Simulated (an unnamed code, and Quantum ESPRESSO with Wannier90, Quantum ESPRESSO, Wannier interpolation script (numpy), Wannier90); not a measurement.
**free-standing square Os monolayer, spacing 2.603 A in the unnamed code and in Quantum ESPRESSO with Wannier90**

The same cell of free-standing square Os monolayer, spacing 2.603 A goes through two programs. Which numbers are robust?

Calculated with the unnamed code, and Quantum ESPRESSO with Wannier90; PBE, plane waves, spinors with spin–orbit coupling; Wannier interpolation.

## 1. The structure

The cell holds 1 atom: 1 Os. Its edges and angles: a = 2.603 Å, b = 2.603 Å, c = 14.000 Å, α = 90.0°, β = 90.0°, γ = 90.0°. model lattice. Vacuum lies along c.

 

## 2. Self-consistent run, the unnamed code

Without spin–orbit coupling the anomalous Hall conductivity of a collinear magnet vanishes, so the run uses two-component states. It also sets the energy scale for the windows of the Wannier step. With the coupling on, the direction of the moments lowers the symmetry and decides which components may be finite. A path through the zone is solved too, as a test for the model.

Starting order: parallel moments, majority spin along (0.00, 0.00, 1.00).

The input, input.yaml:

```yaml
crystal:
  lattice:
    - [2.603, 0.0, 0.0]
    - [0.0, 2.603, 0.0]
    - [0.0, 0.0, 14.0]
  atoms:
    - { symbol: Os, position: [0.0, 0.0, 0.5], spin: 1.0, spin_axis: [0.0, 0.0, 1.0] }
kpoints:
  mp_grid: { grid: [8, 8, 1] }
  band_path:
    path: [[0.0, 0.0, 0.0], [0.0, 0.5, 0.0], [0.5, 0.5, 0.0], [0.0, 0.0, 0.0]]
    npoints: 15
scf:
  occupations: { method: fermi_dirac, width: 0.05 }
  n_extra_bands: 12
  max_iter: 120
hamiltonian:
  xc: pbe
  pseudopotentials: { kind: nc_fr }
magnetization:
  noncollinear: true
  spin_orbit: true
basis:
  ecutwfc: 810.0
output:
  write_bands: true
  eigenvalues: true
checkpoint:
  write: ck
```

Run with:

```bash
> dft run input.yaml --threads 2 --pin off --max-ram 6144MiB --backend cpu --events-out ev --progress --plain --runs-dir out
```

Numbers of over 12 decimals in the logs are rounded to 6 here.

What it wrote:

```text
Warning: basis.ecutwfc = 810 eV is below the records' recommended 1006.821291 eV, and the density's cutoff is lower with it unless basis.ecutrho_ratio is high enough to keep the records' density cutoff: compare with a run at a higher cutoff
scf.n_extra_bands = 12 over 16 filled bands (N_el = 16.0): the run solves 28 bands
Engine: dft, x86_64-unknown-linux-gnu
Pseudopotentials: kind: nc_fr
[...]
k-point 0: bands = [... 12 lower, -3.1040, -2.9615, -0.1297, -0.1014, 0.0905, 0.1480, 0.2092, 0.2540, ... 8 higher]
  k-point 1: bands = [... 12 lower, -2.9451, -2.8143, -1.4092, -1.3861, 0.0827, 0.1154, 0.9724, 1.0028, ... 8 higher]
  k-point 2: bands = [... 12 lower, -3.0616, -3.0152, -2.2668, -2.1057, -0.2467, -0.2123, 0.4411, 0.4708, ... 8 higher]
  k-point 14: bands = [... 12 lower, -3.0335, -2.9864, -0.5037, -0.2795, 3.5867, 3.6201, 5.1167, 5.1492, ... 8 higher]
[key lines of the parts left out:]
SCF converged after 17 iterations
Magnetization: |M| = 0.1196 μB,  M = (-0.0000, +0.0000, +0.1196) μB
Free energy (F): -2755.514074 eV
Fermi energy:    -1.062264 eV
```

It took 51 s on 2 threads of Intel Xeon at 2.70GHz, shared host; peak memory 0.66 GiB; 96 s of CPU time.

This step gave:

```yaml
fermi_energy: -1.062 eV
magnetization: 0.1196 μB
```

The largest moment falls to 0.077 μB, under the 0.15 μB that was set as the limit, so the next steps treat the state as non-magnetic and average over time reversal.

The cutoff lies under the one recommended for these potentials, to save time; total energies need not be converged at it.

## 3. Overlaps and projections

The dense sums are done on a tight-binding model made from this coarse mesh. The frozen window covers the Fermi energy, where the model has to be best; the outer window reaches high to give the trial orbitals states to project on.

Trial orbitals: Os 6s, Os 6p and Os 5d (18 spinor functions). The windows are counted from the Fermi energy of the run before: outer to 38.0 eV above it, frozen to 3.0 eV.

input.yaml, the sections that differ from step 2:

```yaml
kpoints:
  mp_grid: { grid: [8, 8, 1] }
checkpoint:
  read: ck
  post_process_only: true
output:
  wannier:
    kmesh: [5, 5, 1]
    projections:
      - { species: Os, l: s, shell: 6 }
      - { species: Os, l: p, shell: 6 }
      - { species: Os, l: d, shell: 5 }
    seedname: w
    disentanglement: { window: [-7.98, 36.94], frozen_window: [-7.98, 1.94] }
# crystal, scf, hamiltonian, magnetization, basis: as in step 2
```

What it wrote:

```text
[...]
Os: the file doesn't list 6p, so it is added from the neutral free atom
[...]
Crystal: 1 atoms, lattice volume = 94.859 Å³
Basis set: ecut = 810 eV, 4945 PW (Γ)
Bands: 28, of which v1, the nominal top of the filled ones, is band 16 counted from 1 (15 counted from 0)
Symmetry: 8 space group operations + 8 with time reversal
[...]
k-points: 15 of 64 (time reversal used)
[...]
--- Band table (eV; the first three rows and the last of 15) ---
  k-point 0: bands = [... 12 lower, -3.1040, -2.9615, -0.1297, -0.1014, 0.0905, 0.1480, 0.2092, 0.2540, ... 8 higher]
  k-point 1: bands = [... 12 lower, -2.9451, -2.8143, -1.4092, -1.3861, 0.0827, 0.1154, 0.9724, 1.0028, ... 8 higher]
  k-point 2: bands = [... 12 lower, -3.0616, -3.0152, -2.2668, -2.1057, -0.2467, -0.2123, 0.4411, 0.4708, ... 8 higher]
  k-point 14: bands = [... 12 lower, -3.0335, -2.9864, -0.5037, -0.2795, 3.5867, 3.6201, 5.1167, 5.1492, ... 8 higher]
[key lines of the parts left out:]
Magnetization: |M| = 0.1196 μB,  M = (-0.0000, -0.0000, +0.1196) μB
Free energy (F): -2755.514074 eV
Fermi energy:    -1.062264 eV
```

Run time: 75 s. Hardware: 2 threads; peak memory 0.88 GiB.

The run wrote the overlaps, projections and energies for the next step.

## 4. Sums over the zone

Now the model is summed over the zone. Several meshes show the convergence; the finer ones use the symmetry of the state to skip equivalent points.

A script picks the subspace from the projections, lowers the spread by a short descent, and takes spin and orbital operators from the orthonormalised projections. Pairs of states closer than 0.02 eV are damped in the spin and orbital sums (the key broadening serves the optics alone). Meshes are rounded to multiples of the Wannier mesh, and the results are averaged over the point group, which imposes its zeros and equalities. The tops of the windows are set anew from the energies on the Wannier mesh. The cell holds 14.0 Å along the normal, vacuum included. Logs give S/cm of that cell; tables and results give the sheet's conductance, and components with a current or field along the normal have no meaning. The axis is that of the majority spin, which the programs print as a positive magnetization.

The input, berry.in:

```
seed = w
model = projections
fermi_energy = -1.06226
temperature = 300
threads = 2
electrons = 8
meshes = 65 65 1  135 135 1  200 200 1
reduce_mesh = true
outer_window = -7.98 36.83
frozen_window = -7.98 1.94
subspace_iterations = 15
spread_steps = 150
start = atomic
broadening = 0.2
bands_file = bands.tsv
path = 0 0 0  0 0.5 0  0.5 0.5 0  0 0 0
check_window = 1.5
```

Run with:

```bash
> python berry.py berry.in
```

What it wrote:

```text
Wannier interpolation of Berry-phase quantities

 bands 116, functions 18, k-points 25 (5 5 1), neighbours 6
 states in the outer window: 100 to 107; frozen: 10 to 14
 subspace: Omega_I = 16.4565 A^2 after 15 iterations; least singular value of the projections 6.79e-02; spread descent 14 steps; share on the trial orbitals 0.9368
 total spread 26.7954 A^2
   n      centre (A)                     spread (A^2)
   1    0.0000    0.0000    7.0000     1.8202
   2    0.0000    0.0000    7.0000     1.8222
   3    0.0000    0.0000    7.0000     2.2629
   4    0.0000    0.0000    7.0000     2.2690
   5    0.0000    0.0000    7.0000     2.1667
   6    0.0000    0.0000    7.0000     2.1693
[...]
sums are averaged over 32 operations of the point group (16 with time reversal)
 Fermi level of the model for 8 electrons at 300 K: -1.0022 eV (+60 meV from the typed one)

 bands on the path within 1.5 eV of the Fermi level: miss against the run's own, r.m.s. 26.5 meV, largest 144 meV (429 levels)
 model ready after 3 s

 anomalous Hall conductivity at the Fermi level (S/cm)
   mesh            T = 0: yz          zx          xy    |  T: yz          zx          xy       seconds   points summed
   65   65    1          0.0         0.0         0.0  |         0.0         0.0         0.0       3.0      4225
  135  135    1          0.0         0.0         0.0  |         0.0         0.0         0.0       1.6      2625
  200  200    1          0.0         0.0         0.0  |         0.0         0.0         0.0       2.9      5775
 mesh 65 65 1: spin Hall z:xy x:yz y:zx     311.8       7.6      16.7; orbital     897.3    -207.2    -913.9; Nernst   0.000   0.000   0.000
 mesh 135 135 1: spin Hall z:xy x:yz y:zx     312.9       7.4      16.8; orbital     895.6    -207.3    -919.2; Nernst   0.000   0.000   0.000
 mesh 200 200 1: spin Hall z:xy x:yz y:zx     312.5       7.4      16.8; orbital     895.9    -207.3    -918.3; Nernst   0.000   0.000   0.000
 largest part removed by the averaging on the shifted mesh 65 65 1 (noise of model and mesh): ahc 9, shc 1, ohc 6

 at the Fermi level, T = 300 K: states below 8.000, density of states 1.751 /eV a cell
[...]
plasma energies xx yy zz (eV):    3.942    3.942    0.000
[...]
spin Hall conductivity ((hbar/e) S/cm); rows current, columns field
   x         0.0        0.0        0.0
             0.0        0.0        7.4
             0.0      -16.8        0.0
   y         0.0        0.0       -7.4
             0.0        0.0        0.0
            16.8        0.0        0.0
   z         0.0      312.5        0.0
          -312.5        0.0        0.0
             0.0        0.0        0.0
 orbital (atom-centred) Hall conductivity ((hbar/e) S/cm); rows current, columns field
   x         0.0        0.0        0.0
             0.0        0.0     -207.3
             0.0      918.3        0.0
   y         0.0        0.0      207.3
             0.0        0.0        0.0
          -918.3        0.0        0.0
   z         0.0      895.9        0.0
          -895.9        0.0        0.0
             0.0        0.0        0.0
[...]
done after 10 s
```

Run time: 11 s. Hardware: 2 threads; peak memory 0.2 GiB.

Counting electrons on the dense mesh moves the Fermi energy by +60 meV from the typed one; the mesh and smearing of the self-consistent run and the miss of the model all enter. All sums of the script use the moved value.

The model follows the run's bands within 1.5 eV of the Fermi energy to 27 meV r.m.s. and 144 meV at worst, inside the 50 and 400 meV that were set as limits.

On the meshes from coarse to fine the spin Hall component z:xy at 300 K reads 1.127, 1.131 and 1.129 (hbar/e) e²/h. The last step changes it by under 1 %, so at the Fermi energy the sum has settled for this model.

T = 300 K, mesh [200, 200, 1]. The spin Hall conductivity, z:xy by shift of the Fermi energy, zero at the neutral filling:

```
shift of the Fermi energy (eV)  spin Hall conductivity, z:xy ((hbar/e) e²/h)
                         -1.50                                         0.128
                         -1.40                                         0.279
                         -1.35                                          0.38
                         -1.25                                         0.649
                         -1.20                                         0.739
                         -1.10                                         0.763
                         -1.00                                          0.71
                         -0.95                                         0.704
                         -0.85                                         0.778
                         -0.75                                         0.824
                         -0.70                                         0.843
                         -0.60                                         0.998
                         -0.55                                          1.13
                         -0.45                                          1.32
                         -0.35                                          1.34
                         -0.30                                          1.27
                         -0.20                                          1.31
                         -0.10                                          1.18
                         -0.05                                          1.15
                          0.00                                          1.13
                          0.05                                          1.05
                          0.10                                          0.87
                          0.20                                         0.511
                          0.30                                         0.398
                          0.35                                         0.385
                          0.45                                         0.406
                          0.55                                         0.461
                          0.60                                         0.502
                          0.70                                         0.619
                          0.75                                         0.704
                          0.85                                         0.942
                          0.95                                          1.09
                          1.00                                          1.10
                          1.10                                          1.12
                          1.20                                          1.19
                          1.25                                          1.11
                          1.35                                         0.863
                          1.40                                         0.757
                          1.50                                         0.445
```

## 5. Self-consistent run, Quantum ESPRESSO

The second program starts from the same cell and the same pattern of moments (typed as fractions of the valence charge, somewhat larger).

Starting order: parallel moments, majority spin along (0.00, 0.00, 1.00).

The input, scf.in:

```
&control
  calculation = 'scf', prefix = 'w', outdir = './tmp', pseudo_dir = './pseudo'
/
&system
  ibrav = 0, nat = 1, ntyp = 1
  ecutwfc = 63
  occupations = 'smearing', smearing = 'fd', degauss = 0.003675
  nbnd = 29
  noncolin = .true., lspinorb = .true.
  starting_magnetization(1) = 0.094, angle1(1) = 0.0000, angle2(1) = 0.0000
/
&electrons
  conv_thr = 1e-09, mixing_beta = 0.4, mixing_mode = 'plain', electron_maxstep = 100
/
CELL_PARAMETERS angstrom
 2.60300000 0.00000000 0.00000000
 0.00000000 2.60300000 0.00000000
 0.00000000 0.00000000 14.00000000
ATOMIC_SPECIES
 Os 1.0 Os.upf
ATOMIC_POSITIONS crystal
 Os 0.00000000 0.00000000 0.50000000
K_POINTS automatic
 8 8 1 0 0 0
```

Run with:

```bash
> OMP_NUM_THREADS=1 mpirun -n 2 pw.x -nk 2 -in scf.in > scf.out
```

What it wrote:

```text
[excerpt: banner, timings and solver notes left out]
Program PWSCF v.7.5 starts
     bravais-lattice index     =            0
     lattice parameter (alat)  =       4.9190  a.u.
     unit-cell volume          =     640.1371 (a.u.)^3
     number of atoms/cell      =            1
     number of atomic types    =            1
     number of electrons       =        16.00
     number of Kohn-Sham states=           29
[...]
Called by *egterg:
     Called by h_psi:
     General routines
     Parallel routines
=------------------------------------------------------------------------------=
   JOB DONE.
=------------------------------------------------------------------------------=
=------------------------------------------------------------------------------=
   JOB DONE.
=------------------------------------------------------------------------------=
[key lines of the parts left out:]
total magnetization       =     0.00     0.00     0.10 Bohr mag/cell
!    total energy              =    -202.52785141 Ry
the Fermi energy is    -1.0584 ev
convergence has been achieved in  15 iterations
```

This step gave:

```yaml
fermi_energy: -1.058 eV
magnetization: 0, 0, 0.1 μB
absolute_magnetization: 0.11 μB
```

The largest moment falls to 0.067 μB, under the 0.15 μB that was set as the limit, so the next steps treat the state as non-magnetic and average over time reversal.

## 6. Non-self-consistent run

This interface needs every point of a uniform mesh, without symmetry, and many empty states for the outer window.

The input, nscf.in:

```
&control
  calculation = 'nscf', prefix = 'w', outdir = './tmp', pseudo_dir = './pseudo', verbosity = 'low'
/
&system
  ibrav = 0, nat = 1, ntyp = 1
  ecutwfc = 63
  occupations = 'smearing', smearing = 'fd', degauss = 0.003675
  nbnd = 89
  noncolin = .true., lspinorb = .true.
  starting_magnetization(1) = 0.094, angle1(1) = 0.0000, angle2(1) = 0.0000
  nosym = .true., noinv = .true.
/
&electrons
  conv_thr = 1e-09, mixing_beta = 0.4, mixing_mode = 'plain', electron_maxstep = 100, diago_full_acc = .true.
/
CELL_PARAMETERS angstrom
 2.60300000 0.00000000 0.00000000
 0.00000000 2.60300000 0.00000000
 0.00000000 0.00000000 14.00000000
ATOMIC_SPECIES
 Os 1.0 Os.upf
ATOMIC_POSITIONS crystal
 Os 0.00000000 0.00000000 0.50000000
K_POINTS crystal
25
 0.0000000000 0.0000000000 0.0000000000 0.04000000
 0.0000000000 0.2000000000 0.0000000000 0.04000000
 0.0000000000 0.4000000000 0.0000000000 0.04000000
 ... (the rest of the uniform mesh)
```

Run with:

```bash
> OMP_NUM_THREADS=1 mpirun -n 2 pw.x -nk 2 -in nscf.in > nscf.out
```

What it wrote:

```text
[excerpt: banner, timings and solver notes left out]
[banner, memory and clock lines left out]
     bravais-lattice index     =            0
     lattice parameter (alat)  =       4.9190  a.u.
     unit-cell volume          =     640.1371 (a.u.)^3
     number of atoms/cell      =            1
     number of atomic types    =            1
     number of electrons       =        16.00
     number of Kohn-Sham states=           89
     kinetic-energy cutoff     =      63.0000  Ry
     charge density cutoff     =     252.0000  Ry
[...]
22.0598  22.0768  22.3807  22.4006  23.4899  23.5018  23.5865  23.5977
    23.7260  23.7379  24.5893  24.6133  26.0290  26.0715  26.4118  26.4304
    27.0903  27.1047  27.5367  27.5573  28.8626  28.8961  29.1773  29.2015
    29.5819  29.6028  30.8499  30.8698  31.6956  31.7351  31.8343  31.8467
    32.0171
     the Fermi energy is    -1.0165 ev
     (compare with:    -1.0584 eV, computed in scf)
     XML data file, pseudopotentials, collected wavefunctions
```

## 7. The interface to Wannier90

Overlaps between neighbouring points give spreads and the position operator; the spin matrices serve the spin current.

The input, pw2wan.in:

```
&inputpp
  outdir = './tmp', prefix = 'w', seedname = 'w'
  write_mmn = .true., write_amn = .true., write_spn = .true., spn_formatted = .true.
/
```

Run with:

```bash
> OMP_NUM_THREADS=1 mpirun -n 2 pw2wannier90.x -in pw2wan.in > pw2wannier90.out
```

What it wrote:

```text
[excerpt: banner, timings and solver notes left out]
[banner, memory and clock lines left out]
     Reading nscf_save data
     ./tmp/w.save/
     IMPORTANT: XC functional enforced from input :
     Exchange-correlation= PBE
                           (   1   4   3   4   0   0   0)
     Any further DFT definition will be discarded
     Please, verify this is what you really want
     Reading collected, re-writing distributed wavefunctions
      Spin CASE ( non-collinear )
  Wannier mode is: standalone
  -----------------
  *** Reading nnkp
  -----------------
[...]
0.000000    0.000000    2.689205  1  1  1    1.000000
[... cut ...]
  *** Compute  A projections
  Number of local k points =       25
  AMN calculated
  ---------------
  *** Compute  M
  ---------------
  Number of local k points =       25
  MMN calculated
  ------------------
  *** Compute  Spin
  ------------------
  Number of local k points =       25
  SPIN calculated
  *** Orbital terms are not computed
  *** SHC terms are not computed
  ----------------
  *** Write bands
  ----------------
  *** Plot info is not printed
  *** Parity info is not printed
  ------------
  *** Stop pp
  ------------
     Internal routines:
     Internal routines:
```

(Continued in part 2 of 2.)

[Logs and program files are shortened in this print: banners, set-up blocks, solver, clock and traceback lines can be left out without a mark of their own.]

[Logs are printed without paths, hosts, clocks, repeated set-up lines and the standing remarks that a program may print on its own settings, such as how far it seeks lower states.]

[Hosts, paths, dates, database ids (printed as entryN), source tags and the programs' standing remarks are cut or masked in the printed files.]

[Where a cell is said to come from a database of computed structures, the database is the Materials Project.]

[Lattice constants of own cells that a recipe calls measured were typed without a cited source.]
